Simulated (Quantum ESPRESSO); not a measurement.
## HfPbS3 (invented, perovskite type): deformation potentials from strained cells

Wanted: volume and shear deformation potentials of HfPbS3 (invented, perovskite type), with elastic constants from the same runs. The cell was relaxed beforehand at this level; its volume lies 7.5 % under that of the starting entry.

Program: Quantum ESPRESSO 7.5. Level of theory: DFT PBE, scalar-relativistic, plane waves, SG15 norm-conserving pseudopotentials. Results are calculated unless marked as measured.

## Step 1: Set-up

Symmetry: Pm-3m, No. 221, cubic system. Conventional cell: a = 4.970 Å, b = 4.970 Å, c = 4.970 Å, α = 90.00°, β = 90.00°, γ = 90.00°. Nearest to Pb lie 12 S at 3.51 Å. Nearest to Hf lie 6 S at 2.49 Å. Nearest to S lie 2 Hf at 2.49 Å. Farther neighbours and most contacts between anions are not listed.

## Step 2: Ground state

The self-consistent density of the unstrained cell, on which its band runs build.

scf.in

```
&control
   calculation = 'scf'
   prefix = 'x'
   outdir = './tmp'
   pseudo_dir = './pseudo'
   tprnfor = .true.
   tstress = .true.
/
&system
   ibrav = 0
   nat = 5
   ntyp = 3
   ecutwfc = 60.0
   occupations = 'fixed'
   nbnd = 31
/
&electrons
   conv_thr = 1.0d-12
   mixing_beta = 0.7
   electron_maxstep = 100
/
ATOMIC_SPECIES
 Pb    207.2000  Pb.upf
 Hf    178.4900  Hf.upf
 S      32.0600  S.upf
CELL_PARAMETERS angstrom
     4.970055794    0.000000000    0.000000000
     0.000000000    4.970055794    0.000000000
     0.000000000    0.000000000    4.970055794
ATOMIC_POSITIONS crystal
 Pb     0.000000000   0.000000000   0.000000000
 Hf     0.500000000   0.500000000   0.500000000
 S      0.500000000   0.500000000   0.000000000
 S      0.500000000   0.000000000   0.500000000
 S      0.000000000   0.500000000   0.500000000
K_POINTS automatic
 6 6 6 0 0 0
```

Run with:

```console
> OMP_NUM_THREADS=1 mpirun -n 4 pw.x -nk 4 -in scf.in > scf.out
```

Log:

```text
Program PWSCF v.7.5

     This program is part of the open-source Quantum ESPRESSO suite
     for quantum simulation of materials; please cite
         "P. Giannozzi et al., J. Phys.:Condens. Matter 21 395502 (2009);
         "P. Giannozzi et al., J. Phys.:Condens. Matter 29 465901 (2017);
         "P. Giannozzi et al., J. Chem. Phys. 152 154105 (2020);
     in publications or presentations arising from this work. More details at

     Message from routine setup:
[...]
Total force =     0.000000     Total SCF correction =     0.000000

     Computing stress (Cartesian axis) and pressure

          total   stress  (Ry/bohr**3)                   (kbar)     P=       -0.37
  -0.00000249   0.00000000   0.00000000           -0.37        0.00        0.00
   0.00000000  -0.00000249   0.00000000            0.00       -0.37        0.00
   0.00000000   0.00000000  -0.00000249            0.00        0.00       -0.37

     Writing all to output data dir ./tmp/x.save/ :
     XML data file, charge density, pseudopotentials, collected wavefunctions

   JOB DONE.
[key lines of the parts left out:]
!    total energy              =    -622.02435104 Ry
convergence has been achieved in  14 iterations
```

It took 30 s on 4 MPI ranks of Intel Xeon Platinum 8259CL at 2.50GHz (Skylake/Cascade Lake), shared host; peak memory 0.12 GiB; 2 min of CPU time.

This step gave:

```
free energy                  : -8463.0724 eV
energy per atom              : -1692.6145 eV
volume per atom              : 24.55 Å³
pressure                     : -0.037 GPa
gap on the ground-state mesh : 0.7113 eV
```

At this level the gap is 0.71 eV on the k-mesh of the self-consistent run, which can miss the band edges.

## Step 3: Curvature at the band edges

Central differences along 13 directions give the curvature at each extremum. Two step lengths are used, which the caption names.

bands.in

```
&control
  verbosity = 'high'
   calculation = 'bands'
   prefix = 'x'
   outdir = './tmp'
   pseudo_dir = './pseudo'
/
&system
  nbnd = 40
   ibrav = 0
   nat = 5
   ntyp = 3
   ecutwfc = 60.0
   occupations = 'fixed'
/
&electrons
  diago_full_acc = .true.
  diago_thr_init = 1.0d-9
   conv_thr = 1.0d-12
   mixing_beta = 0.7
   electron_maxstep = 100
/
ATOMIC_SPECIES
 Pb    207.2000  Pb.upf
 Hf    178.4900  Hf.upf
 S      32.0600  S.upf
CELL_PARAMETERS angstrom
     4.970055794    0.000000000    0.000000000
     0.000000000    4.970055794    0.000000000
     0.000000000    0.000000000    4.970055794
ATOMIC_POSITIONS crystal
 Pb     0.000000000   0.000000000   0.000000000
 Hf     0.500000000   0.500000000   0.500000000
 S      0.500000000   0.500000000   0.000000000
 S      0.500000000   0.000000000   0.500000000
 S      0.000000000   0.500000000   0.500000000
K_POINTS crystal
 212
   0.000000000  0.000000000 -0.500000000 1
   0.031640358  0.000000000 -0.500000000 1
   0.000000000  0.031640358 -0.500000000 1
   0.000000000  0.000000000 -0.468359642 1
   0.022373112  0.022373112 -0.500000000 1
   0.022373112 -0.022373112 -0.500000000 1
   0.022373112  0.000000000 -0.477626888 1
   0.022373112  0.000000000 -0.522373112 1
      [... 204 more points cut here ...]
```

Run with:

```console
> OMP_NUM_THREADS=1 mpirun -n 4 pw.x -nk 4 -in bands.in > bands.out
```

Log:

```text
[banner, memory and clock lines left out]
Program PWSCF v.7.5

     Atomic positions and unit cell read from directory:
     ./tmp/x.save/

     Message from routine setup:
     using ibrav=0 with symmetry is DISCOURAGED, use correct ibrav instead

     G-vector sticks info

     bravais-lattice index     =            0
     lattice parameter (alat)  =       9.3920  a.u.
     unit-cell volume          =     828.4769 (a.u.)^3
     number of atoms/cell      =            5
     number of atomic types    =            3
     number of electrons       =        58.00
[...]
k = 0.0316 0.0000-0.5000 (  6492 PWs)   bands (ev):

[...]
k = 0.0000 0.0316-0.5000 (  6492 PWs)   bands (ev):

[...]
k = 0.0000 0.0000-0.4684 (  6500 PWs)   bands (ev):

[...]
[... levels at further points cut ...]
          k =-0.4635-0.5365-0.5365 (  6545 PWs)   bands (ev):

[...]
5.8873   5.8873   9.7110   9.7110   9.7257  12.1351  12.2210  12.2210
    14.7641  14.7852  14.7852  15.9579  15.9579  15.9866  18.0357  18.7345

     XML data file, pseudopotentials, collected wavefunctions
```

Run time: 4.5 min. Hardware: 4 MPI ranks; peak memory 0.09 GiB; 18 min of CPU time.

Numbers from this step:

```yaml
gap: 0.7113 eV
least_direct_gap_at_the_extrema: 1.429 eV
```

Principal masses from central differences at 0.008 and 0.03 1/Å; none where several bands meet, where no mass tensor could be fitted or where the gap at the point is too small for a parabola; 0.04 and 0.08 1/Å away from Γ, extrapolated to zero step, since the plane-wave count jumps with k. Band extrema:

```
      band     point      k1      k2      k3  valleys in the zone  degeneracy  E - E_VBM (eV)  direct gap there (eV)  m1 (m_e)  m2 (m_e)  m3 (m_e)  DOS mass of one valley (m_e)  conductivity mass (m_e)  non-parabolicity (1/eV)
conduction         X       0       0     0.5                    3           1          0.7113                  1.454     0.232      0.25      0.25                         0.244                    0.244                        -
conduction         Γ       0       0       0                    1           3           0.813                  1.633         -         -         -                             -                        -                        -
conduction  Γ-R 0.51  0.2537  0.2537  0.2526                    8           1          0.7673                  1.429     0.231     0.301     0.305                         0.277                    0.274                        -
   valence         R     0.5     0.5     0.5                    1           3               0                  2.497         -         -         -                             -                        -                        -
```

The refined gap is 0.711 eV, within a few meV of the value on the ground-state mesh. The valence top is threefold here, which spin–orbit coupling would split.

## Step 4: Ground state of the strained cell: uniform, +1 %

Uniform scaling of the cell gives the volume potentials and the stiffness against it.

The cell differs from the one that the last finished run ended in (a 4.970 → 5.020 Å, b 4.970 → 5.020 Å, c 4.970 → 5.020 Å).

Changes to scf.in since step 2:

```diff
@@ -17,3 +17,3 @@
 &electrons
-   conv_thr = 1.0d-12
+   conv_thr = 1.0d-10
    mixing_beta = 0.7
@@ -26,5 +26,5 @@
 CELL_PARAMETERS angstrom
-     4.970055794    0.000000000    0.000000000
-     0.000000000    4.970055794    0.000000000
-     0.000000000    0.000000000    4.970055794
+     5.019756352    0.000000000    0.000000000
+     0.000000000    5.019756352    0.000000000
+     0.000000000    0.000000000    5.019756352
 ATOMIC_POSITIONS crystal
@@ -36,2 +36,2 @@
 K_POINTS automatic
- 6 6 6 0 0 0
+ 4 4 4 0 0 0
```

Run with:

```console
> OMP_NUM_THREADS=1 mpirun -n 4 pw.x -nk 4 -in scf.in > scf.out
```

Log:

```text
[banner, memory and clock lines left out]
Program PWSCF v.7.5

     Message from routine setup:
     using ibrav=0 with symmetry is DISCOURAGED, use correct ibrav instead

     G-vector sticks info

     bravais-lattice index     =            0
     lattice parameter (alat)  =       9.4860  a.u.
     unit-cell volume          =     853.5806 (a.u.)^3
     number of atoms/cell      =            5
     number of atomic types    =            3
     number of electrons       =        58.00
[...]
atom    5 type  3   force =     0.00000000    0.00000000    0.00000000

     Total force =     0.000000     Total SCF correction =     0.000000

     Computing stress (Cartesian axis) and pressure

          total   stress  (Ry/bohr**3)                   (kbar)     P=      -21.23
  -0.00014430   0.00000000   0.00000000          -21.23        0.00        0.00
   0.00000000  -0.00014430   0.00000000            0.00      -21.23        0.00
   0.00000000   0.00000000  -0.00014430            0.00        0.00      -21.23

     XML data file, charge density, pseudopotentials, collected wavefunctions
[key lines of the parts left out:]
!    total energy              =    -622.02024501 Ry
convergence has been achieved in  11 iterations
```

Run time: 17 s. Hardware: 4 MPI ranks; peak memory 0.15 GiB; 67 s of CPU time.

A gap read on the k-mesh alone can miss the band edges.

## Step 5: Strained cell: uniform, +1 %

The levels at the band extrema in this cell.

bands.in

```
&control
  verbosity = 'high'
   calculation = 'bands'
   prefix = 'x'
   outdir = './tmp'
   pseudo_dir = './pseudo'
/
&system
  nbnd = 38
   ibrav = 0
   nat = 5
   ntyp = 3
   ecutwfc = 60.0
   occupations = 'fixed'
/
&electrons
  diago_full_acc = .true.
  diago_thr_init = 1.0d-9
   conv_thr = 1.0d-10
   mixing_beta = 0.7
   electron_maxstep = 100
/
ATOMIC_SPECIES
 Pb    207.2000  Pb.upf
 Hf    178.4900  Hf.upf
 S      32.0600  S.upf
CELL_PARAMETERS angstrom
     5.019756352    0.000000000    0.000000000
     0.000000000    5.019756352    0.000000000
     0.000000000    0.000000000    5.019756352
ATOMIC_POSITIONS crystal
 Pb     0.000000000   0.000000000   0.000000000
 Hf     0.500000000   0.500000000   0.500000000
 S      0.500000000   0.500000000   0.000000000
 S      0.500000000   0.000000000   0.500000000
 S      0.000000000   0.500000000   0.500000000
K_POINTS crystal
 11
   0.000000000  0.000000000  0.500000000 1
   0.000000000  0.500000000  0.000000000 1
   0.500000000  0.000000000  0.000000000 1
   0.000000000  0.000000000  0.000000000 1
  -0.253723779 -0.253723779 -0.252647037 1
  -0.253723779 -0.253723779  0.252647037 1
  -0.253723779 -0.252647037 -0.253723779 1
  -0.253723779  0.252647037 -0.253723779 1
  -0.253723779 -0.252647037  0.253723779 1
  -0.253723779  0.252647037  0.253723779 1
   0.500000000  0.500000000  0.500000000 1
```

Run with:

```console
> OMP_NUM_THREADS=1 mpirun -n 4 pw.x -nk 4 -in bands.in > bands.out
```

Log:

```text
[banner, memory and clock lines left out]
Program PWSCF v.7.5

     Atomic positions and unit cell read from directory:
     ./tmp/x.save/

     Message from routine setup:
     using ibrav=0 with symmetry is DISCOURAGED, use correct ibrav instead

     G-vector sticks info

     bravais-lattice index     =            0
     lattice parameter (alat)  =       9.4860  a.u.
     unit-cell volume          =     853.5806 (a.u.)^3
     number of atoms/cell      =            5
     number of atomic types    =            3
     number of electrons       =        58.00
[...]
k = 0.5000 0.0000 0.0000 (  6696 PWs)   bands (ev):

[...]
11.4759  12.5959  12.5959  12.6475  13.3936  17.0125

          k = 0.0000 0.0000 0.0000 (  6667 PWs)   bands (ev):

[...]
12.5119  12.5119  12.5119  12.6076  12.6076  13.9174

     [... levels at further points cut ...]
          k = 0.5000 0.5000 0.5000 (  6776 PWs)   bands (ev):

[...]
-2.0865  -2.0865  -2.0865   1.1372   3.5941   4.9316   4.9316   4.9316
     5.5388   5.5388   9.3221   9.3221   9.3221  11.7297  11.7297  11.7297
    14.2207  14.2207  14.2207  15.3832  15.3832  15.3832

     XML data file, pseudopotentials, collected wavefunctions
```

The job ended after 14 s (4 MPI ranks; peak memory 0.15 GiB; 55 s of CPU time).

From the highest filled level of the list; bands 1 to 29 are filled. Levels at the listed points:

```
     k1       k2       k3  band 27 (eV)  band 28 (eV)  band 29 (eV)  band 30 (eV)  band 31 (eV)  band 32 (eV)
      0        0      0.5        -1.381       -0.7373       -0.7373        0.7001        0.9086         2.154
      0      0.5        0        -1.381       -0.7373       -0.7373        0.7001        0.9086         2.154
    0.5        0        0        -1.381       -0.7373       -0.7373        0.7001        0.9086         2.154
      0        0        0       -0.8314       -0.8314       -0.8314        0.8393        0.8393        0.8393
-0.2537  -0.2537  -0.2526       -0.9389       -0.9375       -0.6299        0.7605         2.109         2.111
-0.2537  -0.2537   0.2526       -0.9389       -0.9375       -0.6299        0.7605         2.109         2.111
-0.2537  -0.2526  -0.2537       -0.9389       -0.9375       -0.6299        0.7605         2.109         2.111
-0.2537   0.2526  -0.2537       -0.9389       -0.9375       -0.6299        0.7605         2.109         2.111
-0.2537  -0.2526   0.2537       -0.9389       -0.9375       -0.6299        0.7605         2.109         2.111
-0.2537   0.2526   0.2537       -0.9389       -0.9375       -0.6299        0.7605         2.109         2.111
    0.5      0.5      0.5             0             0             0         2.408         2.408         2.408
```

## Step 6: Ground state of the strained cell: uniform, -1 %

The same strain reversed: the difference of the two runs gives the linear term.

The cell differs from the one that the last finished run ended in (a 5.020 → 4.920 Å, b 5.020 → 4.920 Å, c 5.020 → 4.920 Å).

Changes to scf.in since step 4:

```diff
@@ -26,5 +26,5 @@
 CELL_PARAMETERS angstrom
-     5.019756352    0.000000000    0.000000000
-     0.000000000    5.019756352    0.000000000
-     0.000000000    0.000000000    5.019756352
+     4.920355236    0.000000000    0.000000000
+     0.000000000    4.920355236    0.000000000
+     0.000000000    0.000000000    4.920355236
 ATOMIC_POSITIONS crystal
```

Run with:

```console
> OMP_NUM_THREADS=1 mpirun -n 4 pw.x -nk 4 -in scf.in > scf.out
```

Log:

```text
[banner, memory and clock lines left out]
Program PWSCF v.7.5

     Message from routine setup:
     using ibrav=0 with symmetry is DISCOURAGED, use correct ibrav instead

     G-vector sticks info

     bravais-lattice index     =            0
     lattice parameter (alat)  =       9.2981  a.u.
     unit-cell volume          =     803.8703 (a.u.)^3
     number of atoms/cell      =            5
     number of atomic types    =            3
     number of electrons       =        58.00
[...]
atom    5 type  3   force =     0.00000000    0.00000000    0.00000000

     Total force =     0.000000     Total SCF correction =     0.000000

     Computing stress (Cartesian axis) and pressure

          total   stress  (Ry/bohr**3)                   (kbar)     P=       25.97
   0.00017655   0.00000000   0.00000000           25.97        0.00        0.00
   0.00000000   0.00017655   0.00000000            0.00       25.97        0.00
   0.00000000   0.00000000   0.00017655            0.00        0.00       25.97

     XML data file, charge density, pseudopotentials, collected wavefunctions
[key lines of the parts left out:]
!    total energy              =    -622.01953537 Ry
convergence has been achieved in  12 iterations
```

It took 17 s on 4 MPI ranks; peak memory 0.15 GiB; 67 s of CPU time.

The run ends at a pressure of 2.60 GPa.

## Step 7: Strained cell: uniform, -1 %

Changes to bands.in since step 5:

```diff
@@ -27,5 +27,5 @@
 CELL_PARAMETERS angstrom
-     5.019756352    0.000000000    0.000000000
-     0.000000000    5.019756352    0.000000000
-     0.000000000    0.000000000    5.019756352
+     4.920355236    0.000000000    0.000000000
+     0.000000000    4.920355236    0.000000000
+     0.000000000    0.000000000    4.920355236
 ATOMIC_POSITIONS crystal
```

Run with:

```console
> OMP_NUM_THREADS=1 mpirun -n 4 pw.x -nk 4 -in bands.in > bands.out
```

Log:

```text
[banner, memory and clock lines left out]
Program PWSCF v.7.5

     Atomic positions and unit cell read from directory:
     ./tmp/x.save/

     Message from routine setup:
     using ibrav=0 with symmetry is DISCOURAGED, use correct ibrav instead

     G-vector sticks info

     bravais-lattice index     =            0
     lattice parameter (alat)  =       9.2981  a.u.
     unit-cell volume          =     803.8703 (a.u.)^3
     number of atoms/cell      =            5
     number of atomic types    =            3
     number of electrons       =        58.00
[...]
k = 0.5000 0.0000 0.0000 (  6382 PWs)   bands (ev):

[...]
12.4772  13.6533  13.6533  13.7475  14.6926  18.0105

          k = 0.0000 0.0000 0.0000 (  6355 PWs)   bands (ev):

[...]
13.6457  13.6457  13.6457  13.6804  13.6804  15.2905

     [... levels at further points cut ...]
          k = 0.5000 0.5000 0.5000 (  6272 PWs)   bands (ev):

[...]
-1.2400  -1.2400  -1.2400   2.0401   4.2532   5.4588   5.4588   5.4588
     6.2177   6.2177  10.2059  10.2059  10.2059  12.7593  12.7593  12.7593
    15.4801  15.4801  15.4801  16.3965  16.3965  16.3965

     XML data file, pseudopotentials, collected wavefunctions
```

Run time: 15 s. Hardware: 4 MPI ranks; peak memory 0.15 GiB; 61 s of CPU time.

From the highest filled level of the list; bands 1 to 29 are filled. Levels at the listed points:

```csv
k1,k2,k3,band 27 (eV),band 28 (eV),band 29 (eV),band 30 (eV),band 31 (eV),band 32 (eV)
0,0,0.5,-1.394,-0.7483,-0.7483,0.7007,0.8203,2.271
0,0.5,0,-1.394,-0.7483,-0.7483,0.7007,0.8203,2.271
0.5,0,0,-1.394,-0.7483,-0.7483,0.7007,0.8203,2.271
0,0,0,-0.8114,-0.8114,-0.8114,0.7432,0.7432,0.7432
-0.2537,-0.2537,-0.2526,-1.011,-1.009,-0.6969,0.7497,2.18,2.182
-0.2537,-0.2537,0.2526,-1.011,-1.009,-0.6969,0.7497,2.18,2.182
-0.2537,-0.2526,-0.2537,-1.011,-1.009,-0.6969,0.7497,2.18,2.182
-0.2537,0.2526,-0.2537,-1.011,-1.009,-0.6969,0.7497,2.18,2.182
-0.2537,-0.2526,0.2537,-1.011,-1.009,-0.6969,0.7497,2.18,2.182
-0.2537,0.2526,0.2537,-1.011,-1.009,-0.6969,0.7497,2.18,2.182
0.5,0.5,0.5,0,0,0,2.553,2.553,2.553
```

## Step 8: Ground state of the strained cell: along z, +1 %

A stretch along z lowers the symmetry: it can split degenerate edges and shift valleys on the z axis against those on x and y.

The cell differs from the one that the last finished run ended in (a 4.920 → 4.970 Å, b 4.920 → 4.970 Å, c 4.920 → 5.020 Å).

Changes to scf.in since step 6:

```diff
@@ -26,5 +26,5 @@
 CELL_PARAMETERS angstrom
-     4.920355236    0.000000000    0.000000000
-     0.000000000    4.920355236    0.000000000
-     0.000000000    0.000000000    4.920355236
+     4.970055794    0.000000000    0.000000000
+     0.000000000    4.970055794    0.000000000
+     0.000000000    0.000000000    5.019756352
 ATOMIC_POSITIONS crystal
```

Run with:

```console
> OMP_NUM_THREADS=1 mpirun -n 4 pw.x -nk 4 -in scf.in > scf.out
```

Log:

```text
[banner, memory and clock lines left out]
Program PWSCF v.7.5

     Message from routine setup:
     using ibrav=0 with symmetry is DISCOURAGED, use correct ibrav instead

     G-vector sticks info

     bravais-lattice index     =            0
     lattice parameter (alat)  =       9.3920  a.u.
     unit-cell volume          =     836.7616 (a.u.)^3
     number of atoms/cell      =            5
     number of atomic types    =            3
     number of electrons       =        58.00
[...]
atom    5 type  3   force =     0.00000000    0.00000000    0.00000000

     Total force =     0.000000     Total SCF correction =     0.000000

     Computing stress (Cartesian axis) and pressure

          total   stress  (Ry/bohr**3)                   (kbar)     P=       -6.73
  -0.00002332   0.00000000   0.00000000           -3.43        0.00        0.00
   0.00000000  -0.00002332   0.00000000            0.00       -3.43        0.00
   0.00000000   0.00000000  -0.00009066            0.00        0.00      -13.34

     XML data file, charge density, pseudopotentials, collected wavefunctions
[key lines of the parts left out:]
!    total energy              =    -622.02158157 Ry
convergence has been achieved in  13 iterations
```

Run time: 30 s. Hardware: 4 MPI ranks; peak memory 0.15 GiB; 2 min of CPU time.

The run ends at a pressure of -0.67 GPa.

(Continued in part 2 of 3.)

[Launcher and loader lines and one remark on files are left out of these logs.]

[Logs are printed without paths, hosts, clocks, repeated set-up lines and the standing remarks that a program may print on its own settings, such as how far it seeks lower states.]

[Hosts, paths, dates, database ids (printed as entryN), source tags and the programs' standing remarks are cut or masked in the printed files.]
